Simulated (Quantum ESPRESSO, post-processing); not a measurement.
# 1T-ZrS2, 3 layers, AA stacking against a metal electrode, stepped through the charge of the slab, part 3 of 3

What law, if any, do the results for 1T-ZrS2, 3 layers, AA stacking against a metal electrode follow against the charge of the slab?

Quantum ESPRESSO 7.5; plane-wave DFT, PBE, GBRV ultrasoft pseudopotentials.

So far. Step 4 (Ground state, 1 ×10¹³ e/cm²): Inside the slab this potential holds the local part of the pseudopotentials, which can be repulsive at the nuclei; only its value in the vacuum has a meaning of its own. Step 5 (Self-consistent run, -1.5 ×10¹³ e/cm²): Inside the slab this potential holds the local part of the pseudopotentials, which can be repulsive at the nuclei; only its value in the vacuum has a meaning of its own.

## 6. SCF with pw.x, -3 ×10¹³ e/cm²

File m0.esm.in:

```
&control
  prefix = 'm0.esm'
  outdir = './out'
  pseudo_dir = './pseudo'
  calculation = 'scf'
  tprnfor = .true.
/
&system
  ibrav = 0
  nat = 9
  ntyp = 2
  ecutwfc = 40
  ecutrho = 200
  occupations = 'smearing'
  smearing = 'fd'
  degauss = 0.004
  assume_isolated = 'esm'
  esm_bc = 'bc3'
  tot_charge = -0.03518
/
&electrons
  conv_thr = 1e-08
  mixing_beta = 0.4
  electron_maxstep = 120
  mixing_mode = 'plain'
  startingpot = 'file'
/
ATOMIC_SPECIES
  S   32.0600  s_pbe_v1.4.uspp.F.UPF
  Zr  91.2240  zr_pbe_v1.uspp.F.UPF
CELL_PARAMETERS angstrom
  3.64190743100000 0.00000000000000 0.00000000000000
  -1.82095371600000 3.15398435400000 0.00000000000000
  0.00000000000000 0.00000000000000 31.85241239000000
ATOMIC_POSITIONS crystal
  S   0.666666666700 0.333333333300 -0.163875430315
  Zr  0.000000000000 0.000000000000 -0.117996576515
  S   0.333333333300 0.666666666700 -0.072208599315
  S   0.666666666700 0.333333333300 0.017046194385
  Zr  0.000000000000 0.000000000000 0.062789592685
  S   0.333333333300 0.666666666700 0.108532990985
  S   0.666666666700 0.333333333300 0.197787784685
  Zr  0.000000000000 0.000000000000 0.243575761885
  S   0.333333333300 0.666666666700 0.289454615685
K_POINTS automatic
  24 24 1 0 0 0
```

On the command line:

```console
$ cp -r out/m1.esm.save out/m0.esm.save
$ OMP_NUM_THREADS=1 mpirun -n 4 pw.x -nk 4 -in m0.esm.in > m0.esm.out
```

The program printed:

```text
[banner, memory and clock lines left out]
Program PWSCF v.7.5 starts
[...]
Message from routine setup:
[...]
number of electrons       =        72.04
     number of Kohn-Sham states=           43
     kinetic-energy cutoff     =      40.0000  Ry
     charge density cutoff     =     200.0000  Ry
[...]
number of k points=    61  Fermi-Dirac smearing, width (Ry)=  0.0040
[...]
Dense  grid:   118051 G-vectors     FFT dimensions: (  32,  32, 288)
[...]
The initial density is read from file :
[...]
negative rho (up, down):  1.884E-01 0.000E+00
     Starting wfcs are   63 randomized atomic wfcs
[...]
negative rho (up, down):  1.882E-01 0.000E+00
[...]
estimated scf accuracy    <       0.42524949 Ry
[...]
negative rho (up, down):  1.879E-01 0.000E+00
[...]
estimated scf accuracy    <     932.24090303 Ry
[...]
negative rho (up, down):  1.878E-01 0.000E+00
[...]
estimated scf accuracy    <      14.14159876 Ry
[...]
negative rho (up, down):  1.878E-01 0.000E+00
[...]
estimated scf accuracy    <       0.05988334 Ry
[...]
negative rho (up, down):  1.878E-01 0.000E+00
[...]
estimated scf accuracy    <       0.07305195 Ry
[...]
negative rho (up, down):  1.878E-01 0.000E+00
[...]
estimated scf accuracy    <       0.03654063 Ry
[...]
negative rho (up, down):  1.879E-01 0.000E+00
[...]
estimated scf accuracy    <       0.02948036 Ry
[...]
negative rho (up, down):  1.880E-01 0.000E+00
[...]
estimated scf accuracy    <       0.00978488 Ry
[...]
negative rho (up, down):  1.880E-01 0.000E+00
[...]
estimated scf accuracy    <       0.00650972 Ry
[...]
negative rho (up, down):  1.880E-01 0.000E+00
[...]
estimated scf accuracy    <       0.00657953 Ry
[...]
negative rho (up, down):  1.882E-01 0.000E+00
[...]
estimated scf accuracy    <       0.00483428 Ry
[...]
negative rho (up, down):  1.884E-01 0.000E+00
[...]
estimated scf accuracy    <       0.00426454 Ry
[...]
negative rho (up, down):  1.883E-01 0.000E+00
[...]
estimated scf accuracy    <       0.00407680 Ry
[...]
negative rho (up, down):  1.882E-01 0.000E+00
[...]
estimated scf accuracy    <       0.00280137 Ry
[...]
negative rho (up, down):  1.882E-01 0.000E+00
[...]
estimated scf accuracy    <       0.00220903 Ry
[...]
negative rho (up, down):  1.882E-01 0.000E+00
[...]
estimated scf accuracy    <       0.00188263 Ry
[...]
negative rho (up, down):  1.892E-01 0.000E+00
[...]
estimated scf accuracy    <       0.00227615 Ry
[...]
negative rho (up, down):  1.887E-01 0.000E+00
[...]
estimated scf accuracy    <       0.00262625 Ry
[...]
negative rho (up, down):  1.882E-01 0.000E+00
[...]
estimated scf accuracy    <       0.00596990 Ry
[...]
negative rho (up, down):  1.881E-01 0.000E+00
[...]
estimated scf accuracy    <       0.00030496 Ry
[...]
negative rho (up, down):  1.882E-01 0.000E+00
[...]
estimated scf accuracy    <       0.00031463 Ry
[...]
negative rho (up, down):  1.883E-01 0.000E+00
[...]
estimated scf accuracy    <       0.00016216 Ry
[...]
negative rho (up, down):  1.883E-01 0.000E+00
[...]
estimated scf accuracy    <       0.00012883 Ry
[...]
negative rho (up, down):  1.883E-01 0.000E+00
[...]
estimated scf accuracy    <       0.00001405 Ry
[...]
negative rho (up, down):  1.883E-01 0.000E+00
[...]
estimated scf accuracy    <       0.00001183 Ry
[...]
negative rho (up, down):  1.883E-01 0.000E+00
[...]
estimated scf accuracy    <       0.00002096 Ry
[...]
negative rho (up, down):  1.883E-01 0.000E+00
[...]
estimated scf accuracy    <       0.00000955 Ry
[...]
negative rho (up, down):  1.883E-01 0.000E+00
[...]
estimated scf accuracy    <       0.00000696 Ry
[...]
negative rho (up, down):  1.883E-01 0.000E+00
[...]
estimated scf accuracy    <       0.00000243 Ry
[...]
negative rho (up, down):  1.883E-01 0.000E+00
[...]
estimated scf accuracy    <       0.00000230 Ry
[...]
negative rho (up, down):  1.883E-01 0.000E+00
[...]
estimated scf accuracy    <       0.00000151 Ry
[...]
negative rho (up, down):  1.883E-01 0.000E+00
[...]
estimated scf accuracy    <       0.00000096 Ry
[...]
negative rho (up, down):  1.883E-01 0.000E+00
[...]
estimated scf accuracy    <       0.00000015 Ry
[...]
negative rho (up, down):  1.883E-01 0.000E+00
[...]
the Fermi energy is    -2.1799 ev
!    total energy              =    -443.08256992 Ry
     estimated scf accuracy    <          4.8E-09 Ry
     smearing contrib. (-TS)   =      -0.00042443 Ry
     internal energy E=F+TS    =    -443.08214548 Ry
[...]
one-electron contribution =  -66973.60487224 Ry
     hartree contribution      =   33484.87806244 Ry
     xc contribution           =    -104.12836061 Ry
     ewald contribution        =   33149.77302492 Ry
     convergence has been achieved in  34 iterations
     negative rho (up, down):  1.883E-01 0.000E+00
[...]
Total force =     0.009361     Total SCF correction =     0.000134
[...]
```

Elapsed: 19 min, on 4 MPI ranks of Arm Neoverse V1, shared host; peak memory 1.3 GiB; 77 min of CPU time.

This step gave:

| Quantity | Value |
| --- | --- |
| Fermi energy | -2.180 eV |
| vacuum line at the lower end of the cell, over the Fermi level | 5.528 eV |
| slope of the potential above | -0.5523 eV/Å |
| vacuum line at the upper end of the cell, over the Fermi level | 2.181 eV |

Inside the slab this potential holds the local part of the pseudopotentials, which can be repulsive at the nuclei; only its value in the vacuum has a meaning of its own.

## 7. The series side by side

The series in one table:

| the charge of the slab (positive: electrons removed) | electrode's level over the Fermi level (eV) | far face's level over the Fermi level (eV) | field in the gap (eV/Å) |
| --- | --- | --- | --- |
| -3 ×10¹³ e/cm² | 2.181 | 5.528 | -0.5523 |
| -1.5 ×10¹³ e/cm² | 3.821 | 5.539 | -0.2762 |
| 0 ×10¹³ e/cm² | 5.875 | 5.874 | -1.183e-05 |
| 1 ×10¹³ e/cm² | 7.388 | 6.195 | 0.1841 |
| 2 ×10¹³ e/cm² | 8.527 | 6.194 | 0.3683 |
| 3 ×10¹³ e/cm² | 9.64 | 6.188 | 0.5523 |
| 4.5 ×10¹³ e/cm² | 11.3 | 6.174 | 0.8286 |
| 6 ×10¹³ e/cm² | 12.95 | 6.156 | 1.105 |
| 7 ×10¹³ e/cm² | 14.04 | 6.146 | 1.289 |
| 8 ×10¹³ e/cm² | 15.14 | 6.136 | 1.473 |

## 8. Worked from the printed numbers

Last interval: C = Δσ/ΔV = 0.00102 e/Å² / 1.096 V × 1602 = 1.49 µF/cm².

## 9. Outcome

* mean capacitance at positive charge: 1.42 μF/cm²
* effective gap ε₀/C: 6.24 Å
* top atoms to electrode: 6.71 Å

In words: The series holds 10 members; mean capacitance at positive charge: 1.42 μF/cm²; effective gap ε₀/C: 6.24 Å; top atoms to electrode: 6.71 Å (PBE, GBRV ultrasoft). Interval by interval C lies between 1.08 and 1.50 µF/cm², least between 0 and 1×10¹³ e/cm², where the slab has few states at the Fermi level. The far face's level moves by 0.67 eV over the series, so the slab's own states take part of the voltage. The labels count charge on the starting cell; on the relaxed cell the densities are 1.021 times as large. Vacuum fills the gap; ions don't answer the charge; added electrons can spill towards the electrode at the most negative charges.

[Logs are printed without paths, hosts, clocks, repeated set-up lines and the standing remarks that a program may print on its own settings, such as how far it seeks lower states.]

[Hosts, paths, dates, database ids (printed as entryN), source tags and the programs' standing remarks are cut or masked in the printed files.]

[Maps of the electrostatic potential energy from the unnamed code leave out the sawtooth potential of an applied field or a dipole correction, so their vacuum need not be flat; planar profiles and work functions include it.]
